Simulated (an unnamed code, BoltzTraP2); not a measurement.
# Strain and the band edges of LiTlF2 (invented, CuAu-ordered zincblende type)

Aim: how do the band edges of LiTlF2 (invented, CuAu-ordered zincblende type) move and split under small strains? The cell was relaxed beforehand at this level; its volume lies 13.7 % under that of the starting entry.

Calculated with the unnamed code; DFT PBEsol, scalar-relativistic, plane waves, PAW.

## Step 1: Starting point

Symmetry: P-4m2, No. 115, tetragonal system. The conventional cell has a = 3.411 Å, b = 3.411 Å, c = 5.647 Å, α = 90.00°, β = 90.00°, γ = 90.00°. Nearest to Li lie 4 F at 1.94 Å. Tl has 4 F at 2.55 Å nearest. Nearest to F lie 2 Li at 1.94 Å and 2 Tl at 2.55 Å. Farther neighbours and most contacts between anions are not listed.

## Step 2: Tight relaxation

The runs that follow take small differences, which need a base closer to rest than an ordinary relaxation gives.

Contents of input.yaml:

```yaml
crystal:
  lattice:
    - [3.4109569079, 0.0, 0.0]
    - [0.0, 3.4109569079, 0.0]
    - [0.0, 0.0, 5.6470533782]
  atoms:
    - { symbol: Li, position: [0.0, 0.0, 0.0] }
    - { symbol: Tl, position: [0.5, 0.5, 0.5] }
    - { symbol: F, position: [0.0, 0.5, 0.1632007895] }
    - { symbol: F, position: [0.5, 0.0, 0.8367992105] }
kpoints:
  mp_grid: { grid: [8, 8, 6] }
hamiltonian:
  xc: pbesol
scf:
  occupations: { method: fixed }
output:
  forces: true
  stress: true
  eigenvalues: true
relax:
  adjacent_minimum: "off"
  f_tol: 0.001
  max_steps: 60
  cell: { stress_tol: 0.01 }
```

Launch:

```sh
> dft run input.yaml --threads 2 --pin off --max-ram 5120MiB --backend cpu --events-out ev --progress --plain --runs-dir out
```

Numbers of over 12 decimals in the logs are rounded to 6 here.

Log:

```text
Engine: dft, x86_64-unknown-linux-gnu
Pseudopotentials: kind: paw
Pseudopotential: Li, paw, valence charge 3, recommended cutoff 420 eV (normal), Li.paw
Pseudopotential: Tl, paw, valence charge 13, recommended cutoff 420 eV (normal), Tl.paw
Pseudopotential: F, paw, valence charge 7, recommended cutoff 420 eV (normal), F.paw
Functional definition: PBEsol
  exchange = pbesol_x
[...]
F+E_penalty+E_count = -13102.63625826 eV   max|allowed force component| = 3.555e-4 eV/Å   (the final SCF, on the basis selected at the relaxed cell)
  cell:  # Å, volume = 65.6848 Å³
    - [3.408970, 0.0, 0]
    - [0.0, 3.408970, 0.0]
    - [0, 0.0, 5.652212]
  atoms:
    - { symbol: Li, position: [0, 0.0, 0.0] }
    - { symbol: Tl, position: [0.5, 0.5, 0.5] }
    - { symbol: F, position: [0, 0.5, 0.163331] }
    - { symbol: F, position: [0.5, 0.0, 0.836669] }
[key lines of the parts left out:]
SCF converged after 5 iterations
Free energy (F): -13102.636258 eV
Fermi energy:    4.244039 eV
P = ⅓ Tr σ = 0.0010 GPa (0.010 kbar)
```

Wall time 16 s (2 threads of Intel Xeon Platinum 8375C at 2.90GHz (Ice Lake), shared host); peak memory 0.47 GiB; 32 s of CPU time.

Little changed from the start: no atom moved by 0.005 Å and no cell edge by 0.1 %.

Numbers from this step:

```yaml
free_energy: -13102.6363 eV
pressure: 0.001049 GPa
energy_per_atom: -3275.6591 eV
volume_per_atom: 16.42 Å³
vbm_k: -0.5, -0.5, -0.5
cbm_k: 0, -0.5, 0
gap_on_the_ground_state_mesh: 1.289 eV
direct_gap_on_the_ground_state_mesh: 2.261 eV
```

## Step 3: Curvature at the band edges

Central differences along 13 directions give the curvature at each extremum. Two step lengths are used, which the caption names.

Contents of input.yaml:

```yaml
crystal:
  lattice:
    - [3.4089695521, 0.0, 0.0]
    - [0.0, 3.4089695521, 0.0]
    - [0.0, 0.0, 5.6522116213]
  atoms:
    - { symbol: Li, position: [0.0, 0.0, 0.0] }
    - { symbol: Tl, position: [0.5, 0.5, 0.5] }
    - { symbol: F, position: [0.0, 0.5, 0.1633309012] }
    - { symbol: F, position: [0.5, 0.0, 0.8366690988] }
kpoints:
  mp_grid: { grid: [8, 8, 6] }
hamiltonian:
  xc: pbesol
scf:
  occupations: { method: gaussian, width: 0.01 }
  n_extra_bands: 10
output:
  eigenvalues: true
  eigenstates:
    kpoints:
      - [0.0, -0.5, 0.0]
      - [0.004340435, -0.5, 0.0]
      - [0.0, -0.495659565, 0.0]
      - [0.0, -0.5, 0.007196619]
      - [0.003069151, -0.496930849, 0.0]
      - [0.003069151, -0.503069151, 0.0]
      - [0.003069151, -0.5, 0.005088778]
      - [0.003069151, -0.5, -0.005088778]
      [... 98 more points cut here ...]
checkpoint:
  read: start.run
  write: ck
  compress: false
  write_wavefunctions: false
  write_every: 100000
```

Log:

```text
Warning: checkpoint.read: basis.xc_grid differs: saved 2, current 1 (points along each axis for each point of the dense box; where the key is left out runs that use forces, runs that use the stress, dielectric runs by a finite field, finite-displacement phonons, runs of phonons.displacement_patterns under a GGA or a meta-GGA, phonons by method: dfpt, dielectric runs by the response, runs on support functions, runs on [...]
[...]
--- Band table (eV; the first three rows and the last of 60) ---
  k-point 0: bands = [... 11 lower, 0.9292, 1.6804, 1.6804, 1.8457, 8.3194, 11.8815, 12.7756, 12.7756, ... 6 higher]
  k-point 1: bands = [... 11 lower, 0.8412, 1.6542, 1.6542, 2.0837, 8.0041, 12.1016, 12.7624, 12.7624, ... 6 higher]
  k-point 2: bands = [... 11 lower, 0.8989, 1.5964, 1.5964, 2.5161, 7.4136, 12.4585, 12.7363, 12.7363, ... 6 higher]
  k-point 59: bands = [... 11 lower, 0.7451, 0.7451, 0.8448, 4.2441, 7.3131, 7.3131, 11.3991, 12.5540, ... 6 higher]
[key lines of the parts left out:]
SCF converged after 2 iterations
Free energy (F): -13102.636331 eV
Fermi energy:    4.888369 eV
```

Elapsed: 7.7 s, on 2 threads; peak memory 0.45 GiB.

This step gave:

* gap: 1.289 eV
* least direct gap at the extrema: 2.261 eV

Principal masses from central differences at 0.008 and 0.03 1/Å; none where several bands meet, where no mass tensor could be fitted or where the gap at the point is too small for a parabola. Band extrema:

```
      band  point    k1    k2    k3  valleys in the zone  degeneracy  E - E_VBM (eV)  direct gap there (eV)  m1 (m_e)  m2 (m_e)  m3 (m_e)  DOS mass of one valley (m_e)  conductivity mass (m_e)  non-parabolicity (1/eV)
conduction      X     0  -0.5     0                    2           1           1.289                  2.261     0.224      1.51      6.78                          1.32                    0.569                        -
   valence      A  -0.5  -0.5  -0.5                    1           1               0                  3.069     0.472     0.472      2.18                         0.786                    0.639                        -
```

The refined gap is 1.289 eV, within a few meV of the value on the ground-state mesh. Spin–orbit coupling is left out, and with these heavy atoms it can move the edges and change the masses.

## Step 4: Strained cell: uniform, +0.5 %

Uniform scaling of the cell gives the volume potentials and the stiffness against it.

The cell differs from the one that the last finished run ended in (a 3.409 → 3.426 Å, b 3.409 → 3.426 Å, c 5.652 → 5.680 Å).

Contents of input.yaml:

```yaml
crystal:
  lattice:
    - [3.4260143999, 0.0, 0.0]
    - [0.0, 3.4260143999, 0.0]
    - [0.0, 0.0, 5.6804726794]
  atoms:
    - { symbol: Li, position: [0.0, 0.0, 0.0] }
    - { symbol: Tl, position: [0.5, 0.5, 0.5] }
    - { symbol: F, position: [0.0, 0.5, 0.1633309012] }
    - { symbol: F, position: [0.5, 0.0, 0.8366690988] }
kpoints:
  mp_grid: { grid: [6, 6, 4] }
hamiltonian:
  xc: pbesol
scf:
  occupations: { method: gaussian, width: 0.01 }
  n_extra_bands: 7
output:
  forces: true
  stress: true
  eigenvalues: true
  eigenstates: { kpoints: [[0.0, 0.5, 0.0], [0.5, 0.0, 0.0], [0.5, 0.5, 0.5]] }
  write_potential: true
  volumetric_format: npy
relax:
  adjacent_minimum: "off"
  f_tol: 0.002
  max_steps: 30
```

Log:

```text
[...]
k-point 29: bands = [... 11 lower, 0.6418, 0.6418, 0.7351, 4.0474, 7.1619, 7.1619, 11.2348, 12.3282, ... 3 higher]
--- Relaxed structure (4 steps of the walk, 4 accepted, 0 SCFs on fresh bases) ---
  F+E_penalty+E_count = -13102.63279954 eV   max|allowed force component| = 4.449e-5 eV/Å
  atoms:
    - { symbol: Li, position: [0, 0.0, 0.0] }
    - { symbol: Tl, position: [0.500000, 0.500000, 0.5] }
    - { symbol: F, position: [0, 0.500000, 0.164317] }
    - { symbol: F, position: [0.500000, 0.0, 0.835683] }
[key lines of the parts left out:]
SCF converged after 2 iterations
Free energy (F): -13102.632800 eV
Fermi energy:    4.729028 eV
P = ⅓ Tr σ = -0.4877 GPa (-4.877 kbar)
```

The job ended after 8.8 s (2 threads; peak memory 0.44 GiB).

The steps of the relaxation:

```
step  energy less that of the first step (eV)  largest force component (eV/Å)
   1                                   0.0000                          0.0343
   2                                  -0.0002                          0.0083
   3                                  -0.0002                          0.0000
   4                                  -0.0002                          0.0000
```

Forces are held to the 8 operations that the run works with; a distortion that breaks them can't arise in this run.

The relaxed structure:

```xyz
4
Lattice="3.4260 0.0000 0.0000 0.0000 3.4260 0.0000 0.0000 0.0000 5.6805" Properties=species:S:1:pos:R:3 pbc="T T T"
Li    0.0000    0.0000    0.0000
Tl    1.7130    1.7130    2.8402
F     0.0000    1.7130    0.9334
F     1.7130    0.0000    4.7471
```

A gap read on the k-mesh alone can miss the band edges.

From the run's Fermi level; bands 1 to 15 are filled. Levels at the listed points:

```
 k1   k2   k3  band 13 (eV)  band 14 (eV)  band 15 (eV)  band 16 (eV)  band 17 (eV)  band 18 (eV)
  0  0.5    0         -3.76        -3.273        -1.617        0.6817          5.63         8.121
0.5    0    0         -3.76        -3.273        -1.617        0.6817          5.63         8.121
0.5  0.5  0.5        -4.087        -3.994       -0.6816         2.433         2.433         6.506
```

The pressure is -0.49 GPa.

## Step 5: Strained cell: uniform, -0.5 %

The same strain reversed: the difference of the two runs gives the linear term.

The cell differs from the one that the last finished run ended in (a 3.426 → 3.392 Å, b 3.426 → 3.392 Å, c 5.680 → 5.624 Å).

Edit input.yaml of step 4 so:

```diff
@@ -2,5 +2,5 @@
   lattice:
-    - [3.4260143999, 0.0, 0.0]
-    - [0.0, 3.4260143999, 0.0]
-    - [0.0, 0.0, 5.6804726794]
+    - [3.3919247044, 0.0, 0.0]
+    - [0.0, 3.3919247044, 0.0]
+    - [0.0, 0.0, 5.6239505632]
   atoms:
```

Log:

```text
[...]
Crystal: 4 atoms, lattice volume = 64.704 Å³
Basis set: ecut = 420 eV, 1263 PW (Γ), exchange–correlation on 48×48×80 points (8 copies of the dense FFT grid, shifted against one another)
Bands: 22, of which v1, the nominal top of the filled ones, is band 15 counted from 1 (14 counted from 0)
Symmetry: 8 space group operations
[...]
k-point 29: bands = [... 11 lower, 0.8500, 0.8500, 0.9560, 4.4471, 7.4692, 7.4692, 11.5688, 12.7864, ... 3 higher]
--- Relaxed structure (3 steps of the walk, 3 accepted, 0 SCFs on fresh bases) ---
  F+E_penalty+E_count = -13102.63199952 eV   max|allowed force component| = 1.051e-4 eV/Å
  atoms:
    - { symbol: Li, position: [0, 0.0, 0.0] }
    - { symbol: Tl, position: [0.5, 0.5, 0.5] }
    - { symbol: F, position: [0, 0.5, 0.162311] }
    - { symbol: F, position: [0.5, 0.0, 0.837689] }
[key lines of the parts left out:]
SCF converged after 5 iterations
Free energy (F): -13102.632000 eV
Fermi energy:    5.052750 eV
P = ⅓ Tr σ = 0.6165 GPa (6.165 kbar)
```

The job ended after 7.3 s (2 threads; peak memory 0.43 GiB; 14 s of CPU time).

Step by step:

```
step  energy less that of the first step (eV)  largest force component (eV/Å)
   1                                   0.0000                          0.0379
   2                                  -0.0002                          0.0096
   3                                  -0.0002                          0.0001
```

Forces are held to the 8 operations that the run works with; a distortion that breaks them can't arise in this run.

The relaxed structure:

```cif
data_structure
_symmetry_space_group_name_H-M 'P 1'
_symmetry_Int_Tables_number 1
_cell_length_a 3.3919
_cell_length_b 3.3919
_cell_length_c 5.6240
_cell_angle_alpha 90.000
_cell_angle_beta 90.000
_cell_angle_gamma 90.000
_cell_volume 64.70
loop_
_atom_site_label
_atom_site_type_symbol
_atom_site_fract_x
_atom_site_fract_y
_atom_site_fract_z
_atom_site_occupancy
Li1 Li 0.00000 0.00000 0.00000 1
Tl2 Tl 0.50000 0.50000 0.50000 1
F3 F 0.00000 0.50000 0.16231 1
F4 F 0.50000 0.00000 0.83769 1
```

From the run's Fermi level; bands 1 to 15 are filled. Levels at the listed points:

```
 k1   k2   k3  band 13 (eV)  band 14 (eV)  band 15 (eV)  band 16 (eV)  band 17 (eV)  band 18 (eV)
  0  0.5    0         -3.87        -3.357        -1.617        0.6057         5.694         8.168
0.5    0    0         -3.87        -3.357        -1.617        0.6057         5.694         8.168
0.5  0.5  0.5        -4.203        -4.097       -0.6057         2.416         2.416         6.516
```

The pressure is 0.62 GPa.

## Step 6: Strained cell: along x, +0.5 %

A stretch along x gives the potentials and stresses for that axis.

The cell differs from the one that the last finished run ended in (a 3.392 → 3.426 Å, b 3.392 → 3.409 Å, c 5.624 → 5.652 Å).

Edit input.yaml of step 5 so:

```diff
@@ -2,5 +2,5 @@
   lattice:
-    - [3.3919247044, 0.0, 0.0]
-    - [0.0, 3.3919247044, 0.0]
-    - [0.0, 0.0, 5.6239505632]
+    - [3.4260143999, 0.0, 0.0]
+    - [0.0, 3.4089695521, 0.0]
+    - [0.0, 0.0, 5.6522116213]
   atoms:
```

Log:

```text
[...]
Crystal: 4 atoms, lattice volume = 66.013 Å³
Basis set: ecut = 420 eV, 1295 PW (Γ), exchange–correlation on 48×48×80 points (8 copies of the dense FFT grid, shifted against one another)
Bands: 22, of which v1, the nominal top of the filled ones, is band 15 counted from 1 (14 counted from 0)
Symmetry: 4 space group operations
[...]
k-point 47: bands = [... 11 lower, 0.7027, 0.7153, 0.8103, 4.1783, 7.2446, 7.2966, 11.3391, 12.4744, ... 3 higher]
--- Relaxed structure (4 steps of the walk, 4 accepted, 0 SCFs on fresh bases) ---
  F+E_penalty+E_count = -13102.63400472 eV   max|allowed force component| = 1.330e-4 eV/Å
  atoms:
    - { symbol: Li, position: [0, 0, -0.000138165] }
    - { symbol: Tl, position: [0.500000, 0.5, 0.499565] }
    - { symbol: F, position: [0, 0.5, 0.163701] }
    - { symbol: F, position: [0.500000, 0, 0.836872] }
[key lines of the parts left out:]
SCF converged after 5 iterations
Free energy (F): -13102.634005 eV
Fermi energy:    4.837190 eV
P = ⅓ Tr σ = -0.1249 GPa (-1.249 kbar)
```

Wall time 12 s (2 threads); peak memory 0.47 GiB; 23 s of CPU time.

No atom moved by 0.005 Å in the relaxation.

From the run's Fermi level; bands 1 to 15 are filled. Levels at the listed points:

```
 k1   k2   k3  band 13 (eV)  band 14 (eV)  band 15 (eV)  band 16 (eV)  band 17 (eV)  band 18 (eV)
  0  0.5    0          -3.8        -3.316         -1.61        0.6588         5.657         8.142
0.5    0    0        -3.804        -3.294        -1.622        0.6673         5.644         8.122
0.5  0.5  0.5        -4.122        -4.027       -0.6588         2.407         2.459         6.502
```

## Step 7: Strained cell: along x, -0.5 %

The same strain reversed: the difference of the two runs gives the linear term.

The cell differs from the one that the last finished run ended in (a 3.426 → 3.392 Å).

Edit input.yaml of step 6 so:

```diff
@@ -2,3 +2,3 @@
   lattice:
-    - [3.4260143999, 0.0, 0.0]
+    - [3.3919247044, 0.0, 0.0]
     - [0.0, 3.4089695521, 0.0]
```

Log:

```text
[...]
Crystal: 4 atoms, lattice volume = 65.356 Å³
Basis set: ecut = 420 eV, 1279 PW (Γ), exchange–correlation on 48×48×80 points (8 copies of the dense FFT grid, shifted against one another)
Bands: 22, of which v1, the nominal top of the filled ones, is band 15 counted from 1 (14 counted from 0)
Symmetry: 4 space group operations
[...]
k-point 47: bands = [... 11 lower, 0.7742, 0.7874, 0.8796, 4.3124, 7.3309, 7.3841, 11.4617, 12.6365, ... 3 higher]
--- Relaxed structure (4 steps of the walk, 4 accepted, 0 SCFs on fresh bases) ---
  F+E_penalty+E_count = -13102.63368088 eV   max|allowed force component| = 9.920e-5 eV/Å
  atoms:
    - { symbol: Li, position: [0, 0, 0.000164862] }
    - { symbol: Tl, position: [0.500000, 0.5, 0.500443] }
    - { symbol: F, position: [0, 0.5, 0.162912] }
    - { symbol: F, position: [0.500000, 0, 0.836481] }
[key lines of the parts left out:]
SCF converged after 5 iterations
Free energy (F): -13102.633681 eV
Fermi energy:    4.937172 eV
P = ⅓ Tr σ = 0.2173 GPa (2.173 kbar)
```

Elapsed: 11 s, on 2 threads; peak memory 0.47 GiB; 21 s of CPU time.

Hardly anything moved in the relaxation; the energy changed by under 0.2 meV an atom.

From the run's Fermi level; bands 1 to 15 are filled. Levels at the listed points:

```
 k1   k2   k3  band 13 (eV)  band 14 (eV)  band 15 (eV)  band 16 (eV)  band 17 (eV)  band 18 (eV)
  0  0.5    0        -3.824        -3.308         -1.62        0.6334         5.671         8.152
0.5    0    0         -3.82         -3.33        -1.607        0.6248         5.684         8.172
0.5  0.5  0.5         -4.15        -4.058       -0.6248         2.394         2.447         6.524
```

## Step 8: Strained cell: along z, +0.5 %

A stretch along z gives the potentials and stresses for that axis.

The cell differs from the one that the last finished run ended in (a 3.392 → 3.409 Å, c 5.652 → 5.680 Å).

Edit input.yaml of step 7 so:

```diff
@@ -2,5 +2,5 @@
   lattice:
-    - [3.3919247044, 0.0, 0.0]
+    - [3.4089695521, 0.0, 0.0]
     - [0.0, 3.4089695521, 0.0]
-    - [0.0, 0.0, 5.6522116213]
+    - [0.0, 0.0, 5.6804726794]
   atoms:
```

Log:

```text
[...]
Crystal: 4 atoms, lattice volume = 66.013 Å³
Basis set: ecut = 420 eV, 1295 PW (Γ), exchange–correlation on 48×48×80 points (8 copies of the dense FFT grid, shifted against one another)
Bands: 22, of which v1, the nominal top of the filled ones, is band 15 counted from 1 (14 counted from 0)
Symmetry: 8 space group operations
[...]
k-point 29: bands = [... 11 lower, 0.7125, 0.7125, 0.8038, 4.1795, 7.2473, 7.2473, 11.3557, 12.4885, ... 3 higher]
--- Relaxed structure (3 steps of the walk, 3 accepted, 0 SCFs on fresh bases) ---
  F+E_penalty+E_count = -13102.63373850 eV   max|allowed force component| = 4.252e-5 eV/Å
  atoms:
    - { symbol: Li, position: [0, 0.0, 0.0] }
    - { symbol: Tl, position: [0.5, 0.5, 0.5] }
    - { symbol: F, position: [0, 0.5, 0.164112] }
    - { symbol: F, position: [0.5, 0.0, 0.835888] }
[key lines of the parts left out:]
SCF converged after 6 iterations
Free energy (F): -13102.633739 eV
Fermi energy:    4.827388 eV
P = ⅓ Tr σ = -0.1638 GPa (-1.638 kbar)
```

Run time: 7.6 s. Hardware: 2 threads; peak memory 0.44 GiB.

From the run's Fermi level; bands 1 to 15 are filled. Levels at the listed points:

```
 k1   k2   k3  band 13 (eV)  band 14 (eV)  band 15 (eV)  band 16 (eV)  band 17 (eV)  band 18 (eV)
  0  0.5    0        -3.779        -3.286        -1.615        0.6479         5.657         8.152
0.5    0    0        -3.779        -3.286        -1.615        0.6479         5.657         8.152
0.5  0.5  0.5        -4.115        -4.024       -0.6479          2.42          2.42         6.528
```

(Continued in part 2 of 2.)

[Launcher and loader lines and one remark on files are left out of these logs.]

[Logs are printed without paths, hosts, clocks, repeated set-up lines and the standing remarks that a program may print on its own settings, such as how far it seeks lower states.]

[Hosts, paths, dates, database ids (printed as entryN), source tags and the programs' standing remarks are cut or masked in the printed files.]
